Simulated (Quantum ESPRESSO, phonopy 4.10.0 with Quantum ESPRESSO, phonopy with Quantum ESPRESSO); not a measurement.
# C, 2 layers: zone-centre modes from displaced atoms

Is this structure of C, 2 layers stable at the zone centre?

Main program and level: Quantum ESPRESSO 7.5; DFT PBEsol+D3, plane waves, GBRV ultrasoft pseudopotentials (first level).

## Step 1: The starting structure

The cell holds 4 atoms: 4 C. Cell: a = 2.460 Å, b = 2.460 Å, c = 18.350 Å, α = 90.0°, β = 90.0°, γ = 120.0°. Vacuum lies along c.

Coordinates:

```
C
1.0
     1.23000   -2.13042    0.00000
     1.23000    2.13042    0.00000
     0.00000    0.00000   18.35000
C
4
Direct
  0.00000 0.00000 0.40872
  0.33333 0.66667 0.40872
  0.00000 0.00000 0.59128
  0.66667 0.33333 0.59128
```

## Step 2: Relaxing the cell, Quantum ESPRESSO PBEsol+D3

A level has its own equilibrium cell, which is sought here; levels that aren't relaxed below take the first one's cell. Plane waves with GBRV ultrasoft potentials: the basis doesn't move with the atoms and converges with the cutoff.

The input, relax.py:

```python
import os
import numpy as np
from ase.io import read, write
from ase.calculators.espresso import Espresso, EspressoProfile
from ase.constraints import FixSymmetry
from ase.optimize import BFGS
from ase.filters import FrechetCellFilter

def calculator(label):
    return Espresso(profile=EspressoProfile(command='mpirun -n 4 pw.x -nk 4', pseudo_dir=os.path.abspath('pseudo')), directory=label,
                    pseudopotentials={'C': 'C.upf'}, kpts=(15, 15, 1),
                    input_data=dict(ecutwfc=61.0, ecutrho=366.0, occupations='smearing', smearing='fd', degauss=0.00735, conv_thr=1e-10,
                                    mixing_beta=0.7, electron_maxstep=200, tprnfor=True, tstress=True, vdw_corr='dft-d3', dftd3_version=3))

atoms = read('POSCAR')
atoms.set_constraint(FixSymmetry(atoms, symprec=1e-3))
atoms.calc = calculator('relax')
opt = BFGS(FrechetCellFilter(atoms, mask=[1, 1, 0, 0, 0, 1]), trajectory='relax.traj')
if not opt.run(fmax=0.002, steps=80):
    raise RuntimeError('relaxation not converged')
print('cell', atoms.cell.cellpar().round(4), 'volume per atom', round(atoms.get_volume() / len(atoms), 4))
```

The input, POSCAR:

```
C 
 1.0000000000000000
     1.2300000000000000   -2.1304224933097191    0.0000000000000000
     1.2300000000000000    2.1304224933097191    0.0000000000000000
     0.0000000000000000    0.0000000000000000   18.3500000000000014
 C  
   4
Direct
 -0.0000000000000000  0.0000000000000000  0.4087193460490463
  0.3333333333333333  0.6666666666666666  0.4087193460490463
 -0.0000000000000000  0.0000000000000000  0.5912806539509536
  0.6666666666666667  0.3333333333333334  0.5912806539509536
```

Launch:

```
> python relax.py
```

Output:

```text
[clock times left out]
Step          Energy          fmax
BFGS:    0     -624.694191        0.028962
BFGS:    1     -624.694214        0.021761
BFGS:    2     -624.694232        0.003963
BFGS:    3     -624.694233        0.002597
BFGS:    4     -624.694233        0.000751
cell [  2.459   2.459  18.35   90.     90.    120.   ] volume per atom 24.0223
```

Run time: 55 s. Hardware: 4 MPI ranks of Arm Neoverse V1, shared host.

Little changed from the start: no atom moved by 0.005 Å and no cell edge by 0.1 %.

Numbers from this step:

* area per atom: 1.309 Å²

The cutoff is raised for this step, since the stress converges more slowly than the forces and a low one would shrink the cell.

## Step 3: Displaced cells, Quantum ESPRESSO PBEsol+D3 (own cell)

At the zone centre all cells move alike, so single atoms of the unit cell are moved, by 0.02 Å along the few directions that symmetry leaves unlike. In this tall cell the chosen directions point almost along c, so the in-plane shifts are only some thousandths of an Å and the in-plane and shear modes carry more noise.

The input, forces.py:

```python
import os
import numpy as np
from ase.io import read, write
from ase.calculators.espresso import Espresso, EspressoProfile
from glob import glob

def calculator(label):
    return Espresso(profile=EspressoProfile(command='mpirun -n 4 pw.x -nk 4', pseudo_dir=os.path.abspath('pseudo')), directory=label,
                    pseudopotentials={'C': 'C.upf'}, kpts=(15, 15, 1),
                    input_data=dict(ecutwfc=45.0, ecutrho=270.0, occupations='smearing', smearing='fd', degauss=0.00735, conv_thr=1e-10,
                                    mixing_beta=0.7, electron_maxstep=200, tprnfor=True, tstress=False, vdw_corr='dft-d3', dftd3_version=3))

forces = []
for name in sorted(glob('POSCAR-*')):
    atoms = read(name, format='vasp')
    atoms.calc = calculator(name.replace('POSCAR', 'disp'))
    forces.append(atoms.get_forces())
    print(name, 'energy', round(atoms.get_potential_energy(), 6), 'eV  largest force', round(float(abs(forces[-1]).max()), 5), 'eV/A', flush=True)
np.save('forces.npy', np.array(forces))
```

The input, POSCAR:

```
C 
 1.0000000000000000
     1.2294871218092576   -2.1295341622252590    0.0000000000000000
     1.2294871218092576    2.1295341622252590    0.0000000000000000
     0.0000000000000000    0.0000000000000000   18.3499999999999979
 C  
   4
Direct
 -0.0000000000000000  0.0000000000000000  0.4087360000000000
  0.3333333333333333  0.6666666666666666  0.4087110000000000
 -0.0000000000000000  0.0000000000000000  0.5912640000000000
  0.6666666666666667  0.3333333333333334  0.5912890000000000
```

The input, displace.py:

```python
import phonopy
from phonopy.interface.calculator import read_crystal_structure, write_supercells_with_displacements

cell, info = read_crystal_structure('POSCAR', interface_mode='vasp')
ph = phonopy.Phonopy(cell, supercell_matrix=[1, 1, 1], primitive_matrix='P')
ph.generate_displacements(distance=0.02)
write_supercells_with_displacements('vasp', ph.supercell, ph.supercells_with_displacements)
ph.save('phonopy_disp.yaml')
print(len(ph.supercells_with_displacements), 'displaced supercells of', len(ph.supercell), 'atoms')
```

Launch:

```
> python displace.py
> python forces.py
```

Output:

```text
POSCAR-001 energy -624.683523 eV  largest force 0.33566 eV/A
POSCAR-002 energy -624.683492 eV  largest force 0.33728 eV/A
POSCAR-003 energy -624.683512 eV  largest force 0.3367 eV/A
POSCAR-004 energy -624.683485 eV  largest force 0.33807 eV/A
```

Elapsed: 58 s, on 4 MPI ranks.

The largest force component is 0.34 eV/Å. The forces are taken at 45 Ry, well under the cutoff of the relaxation, so they carry a larger basis error.

## Step 4: From forces to phonons, Quantum ESPRESSO PBEsol+D3 (own cell)

Forces over shifts give the constants, symmetry fills in the rest, and the drift of the forces is removed so that the acoustic modes vanish at Γ.

The input, phonons.py:

```python
import numpy as np
import phonopy

ph = phonopy.load('phonopy_disp.yaml', produce_fc=False, is_nac=False)
f = np.load('forces.npy')
ph.forces = f - f.mean(axis=1, keepdims=True)
ph.produce_force_constants()
ph.symmetrize_force_constants()
ph.run_qpoints([[0, 0, 0]])
print('THz', np.round(ph.qpoints.frequencies[0], 3))
ph.set_irreps([0, 0, 0], degeneracy_tolerance=0.05)
ph.show_irreps()
```

Launch:

```
> python phonons.py
```

Output:

```text
THz [-0.     0.     0.     0.815  0.815  2.376 26.215 26.279 47.088 47.088
 47.135 47.135]

-------------------------------
  Irreducible representations
-------------------------------
q-point: [0. 0. 0.]
Point group: -3m
Point group at q-point: -3m

Original rotation matrices:

     1         2         3         4         5         6
 --------  --------  --------  --------  --------  --------
  1  0  0  -1  0  0   0 -1  0   0  1  0  -1  1  0   1 -1  0
  0  1  0   0 -1  0   1 -1  0  -1  1  0  -1  0  0   1  0  0
  0  0  1   0  0 -1   0  0  1   0  0 -1   0  0  1   0  0 -1

     7         8         9        10        11        12
 --------  --------  --------  --------  --------  --------
  0  1  0   0 -1  0   1 -1  0  -1  1  0  -1  0  0   1  0  0
  1  0  0  -1  0  0   0 -1  0   0  1  0  -1  1  0   1 -1  0
  0  0 -1   0  0  1   0  0 -1   0  0  1   0  0 -1   0  0  1

Transformation matrix:

 1.000  0.000  0.000
 0.000  1.000  0.000
 0.000  0.000  1.000

Rotation matrices after transformation matrix:

     E         i        C3        S6        C3        S6
 --------  --------  --------  --------  --------  --------
  1  0  0  -1  0  0   0 -1  0   0  1  0  -1  1  0   1 -1  0
  0  1  0   0 -1  0   1 -1  0  -1  1  0  -1  0  0   1  0  0
  0  0  1   0  0 -1   0  0  1   0  0 -1   0  0  1   0  0 -1

    C2'       sgd       C2'       sgd       C2'       sgd
 --------  --------  --------  --------  --------  --------
  0  1  0   0 -1  0   1 -1  0  -1  1  0  -1  0  0   1  0  0
  1  0  0  -1  0  0   0 -1  0   0  1  0  -1  1  0   1 -1  0
  0  0 -1   0  0  1   0  0 -1   0  0  1   0  0 -1   0  0  1

Character table:

  1 (  -0.000): Not found. Try adjusting tolerance value in IRREPS.
    ( 3,   0.0) ( 3, 180.0) ( 0,   0.0) ( 0,   0.0) ( 0,   0.0) ( 0,   0.0)
    ( 1, 180.0) ( 1,   0.0) ( 1, 180.0) ( 1,   0.0) ( 1, 180.0) ( 1,   0.0)

  4 (   0.815): Eg
    ( 2,   0.0) ( 2,   0.0) ( 1, 180.0) ( 1, 180.0) ( 1, 180.0) ( 1, 180.0)
    ( 0,   0.0) ( 0,   0.0) ( 0,   0.0) ( 0,   0.0) ( 0,   0.0) ( 0,   0.0)

  6 (   2.376): A1g
    ( 1,   0.0) ( 1,   0.0) ( 1,   0.0) ( 1,   0.0) ( 1,   0.0) ( 1,   0.0)
    ( 1,   0.0) ( 1,   0.0) ( 1,   0.0) ( 1,   0.0) ( 1,   0.0) ( 1,   0.0)

  7 (  26.215): A1g
    ( 1,   0.0) ( 1,   0.0) ( 1,   0.0) ( 1,   0.0) ( 1,   0.0) ( 1,   0.0)
    ( 1,   0.0) ( 1,   0.0) ( 1,   0.0) ( 1,   0.0) ( 1,   0.0) ( 1,   0.0)

  8 (  26.279): A2u
    ( 1,   0.0) ( 1, 180.0) ( 1,   0.0) ( 1, 180.0) ( 1,   0.0) ( 1, 180.0)
    ( 1, 180.0) ( 1,   0.0) ( 1, 180.0) ( 1,   0.0) ( 1, 180.0) ( 1,   0.0)

  9 (  47.088): Not found. Try adjusting tolerance value in IRREPS.
    ( 4,   0.0) ( 0,   0.0) ( 2, 180.0) ( 0,   0.0) ( 2, 180.0) ( 0,   0.0)
    ( 0,   0.0) ( 0,   0.0) ( 0,   0.0) ( 0,   0.0) ( 0,   0.0) ( 0,   0.0)
```

Worked out from the results:

| Quantity | Value |
| --- | --- |
| highest optical zone-centre mode (no LO-TO term) | 1572 cm⁻¹ |
| lowest optical zone-centre mode | 27.18 cm⁻¹ |

No LO-TO term; unit eigenvectors of the mass-weighted matrix. Modes at Γ:

| mode | frequency (cm⁻¹) |
| --- | --- |
| 1 | 0.0 |
| 2 | 0.0 |
| 3 | 0.0 |
| 4 | 27.2 |
| 5 | 27.2 |
| 6 | 79.3 |
| 7 | 874.4 |
| 8 | 876.6 |
| 9 | 1570.7 |
| 10 | 1570.7 |
| 11 | 1572.2 |
| 12 | 1572.2 |

Displacements in mode 5 (27.2 cm⁻¹), the largest set to 1:
```
C1  -1.00  0.35  0.00
C2  -1.00  0.35  0.00
C3   1.00 -0.35  0.00
C4   1.00 -0.35  0.00
```

Displacements in mode 12 (1572.2 cm⁻¹), the largest set to 1:
```
C1   1.00  0.00  0.00
C2  -1.00  0.00  0.00
C3   1.00  0.00  0.00
C4  -1.00  0.00  0.00
```

The lowest optical mode at Γ lies at 27 cm⁻¹. The 3 lowest optical modes, in which whole layers slide or breathe, lie at 27 and 79 cm⁻¹.

## Step 5: Relaxing the cell, Quantum ESPRESSO LDA

A level has its own equilibrium cell, which is sought here; levels that aren't relaxed below take the first one's cell. Plane waves with JTH PAW potentials: the basis doesn't move with the atoms and converges with the cutoff.

The potential files change with the level, under the same file names as before.

This step: DFT LDA, scalar-relativistic, plane waves, JTH PAW pseudopotentials (Quantum ESPRESSO 7.5).

Edit relax.py of step 2 so:

```diff
@@ -11,4 +11,4 @@
                     pseudopotentials={'C': 'C.upf'}, kpts=(15, 15, 1),
-                    input_data=dict(ecutwfc=61.0, ecutrho=366.0, occupations='smearing', smearing='fd', degauss=0.00735, conv_thr=1e-10,
-                                    mixing_beta=0.7, electron_maxstep=200, tprnfor=True, tstress=True, vdw_corr='dft-d3', dftd3_version=3))
+                    input_data=dict(ecutwfc=68.0, ecutrho=340.0, occupations='smearing', smearing='fd', degauss=0.00735, conv_thr=1e-10,
+                                    mixing_beta=0.7, electron_maxstep=200, tprnfor=True, tstress=True))
```

POSCAR is that of step 3.

Launch:

```
> python relax.py
```

Output:

```text
[banners, grids, parts of the stress and lines that vanish by symmetry left out]
[clock times left out]
Step          Energy          fmax
BFGS:    0     -969.891454        0.448933
BFGS:    1     -969.896477        0.339239
BFGS:    2     -969.903022        0.007482
BFGS:    3     -969.903026        0.006368
[...]
BFGS:   10     -969.903209        0.004281
BFGS:   11     -969.903210        0.001460
cell [  2.4431   2.4431  18.35    90.      90.     120.    ] volume per atom 23.7124
```

Run time: 2 min. Hardware: 4 MPI ranks.

Relaxation path:

| step | energy less that of the first step (eV) | largest force (eV/Å) | volume (Å³) |
| --- | --- | --- | --- |
| 1 | 0.0000 | 0.0062 | 96.09 |
| 2 | -0.0050 | 0.0048 | 95.78 |
| 3 | -0.0116 | 0.0075 | 94.84 |
| 4 | -0.0116 | 0.0064 | 94.85 |
| 5 | -0.0116 | 0.0057 | 94.86 |
| 6 | -0.0116 | 0.0096 | 94.87 |
| 7 | -0.0116 | 0.0146 | 94.89 |
| 8 | -0.0117 | 0.0206 | 94.90 |
| 9 | -0.0117 | 0.0192 | 94.89 |
| 10 | -0.0117 | 0.0087 | 94.84 |
| 11 | -0.0118 | 0.0043 | 94.85 |
| 12 | -0.0118 | 0.0015 | 94.85 |

| cell as run | before | after | change |
| --- | --- | --- | --- |
| a (Å) | 2.459 | 2.443 | -0.6 % |
| b (Å) | 2.459 | 2.443 | -0.6 % |

The atoms that moved most (Å, along periodic axes as changes of fractional coordinates times the final cell, across vacuum about the mean position):

| atom | dx | dy | dz | length |
| --- | --- | --- | --- | --- |
| C3 | 0.000 | 0.000 | -0.017 | 0.017 |
| C1 | 0.000 | 0.000 | 0.017 | 0.017 |
| C2 | 0.000 | 0.000 | 0.017 | 0.017 |
| C4 | 0.000 | 0.000 | -0.017 | 0.017 |

The relaxed structure:

```
C
1.0
     1.22153   -2.11576    0.00000
     1.22153    2.11576    0.00000
     0.00000    0.00000   18.35000
C
4
Cartesian
  0.0000 0.0000 7.5172
  1.2215 0.7053 7.5166
  0.0000 0.0000 10.8328
  1.2215 -0.7053 10.8334
```

Worked out from the results:

```yaml
area_per_atom: 1.292 Å²
```

The cutoff is raised for this step, since the stress converges more slowly than the forces and a low one would shrink the cell.

## Step 6: Forces on displaced atoms, Quantum ESPRESSO LDA (own cell)

In this tall cell the chosen directions point almost along c, so the in-plane shifts are only some thousandths of an Å and the in-plane and shear modes carry more noise.

Edit forces.py of step 3 so:

```diff
@@ -9,4 +9,4 @@
                     pseudopotentials={'C': 'C.upf'}, kpts=(15, 15, 1),
-                    input_data=dict(ecutwfc=45.0, ecutrho=270.0, occupations='smearing', smearing='fd', degauss=0.00735, conv_thr=1e-10,
-                                    mixing_beta=0.7, electron_maxstep=200, tprnfor=True, tstress=False, vdw_corr='dft-d3', dftd3_version=3))
+                    input_data=dict(ecutwfc=50.0, ecutrho=250.0, occupations='smearing', smearing='fd', degauss=0.00735, conv_thr=1e-10,
+                                    mixing_beta=0.7, electron_maxstep=200, tprnfor=True, tstress=False))
```

The input, POSCAR:

```
C 
 1.0000000000000000
     1.2215317882621617   -2.1157551203305323    0.0000000000000000
     1.2215317882621617    2.1157551203305323    0.0000000000000000
     0.0000000000000000    0.0000000000000000   18.3499999999999979
 C  
   4
Direct
 -0.0000000000000000  0.0000000000000000  0.4096587000000000
  0.3333333333333333  0.6666666666666666  0.4096267000000000
 -0.0000000000000000  0.0000000000000000  0.5903413000000000
  0.6666666666666666  0.3333333333333333  0.5903733000000000
```

displace.py is that of step 3.

Launch:

```
> python displace.py
> python forces.py
```

Output:

```text
POSCAR-001 energy -969.881861 eV  largest force 0.34897 eV/A
POSCAR-002 energy -969.881728 eV  largest force 0.3546 eV/A
POSCAR-003 energy -969.881775 eV  largest force 0.35306 eV/A
POSCAR-004 energy -969.881786 eV  largest force 0.35229 eV/A
```

Elapsed: 2 min, on 4 MPI ranks.

The largest force component is 0.35 eV/Å. The forces are taken at 50 Ry, well under the cutoff of the relaxation, so they carry a larger basis error.

(Part 1 of 2 ends here.)

[Host names and launcher messages were left out of these logs when they were recorded.]

[Logs are printed without paths, hosts, clocks, repeated set-up lines and the standing remarks that a program may print on its own settings, such as how far it seeks lower states.]

[Hosts, paths, dates, database ids (printed as entryN), source tags and the programs' standing remarks are cut or masked in the printed files.]
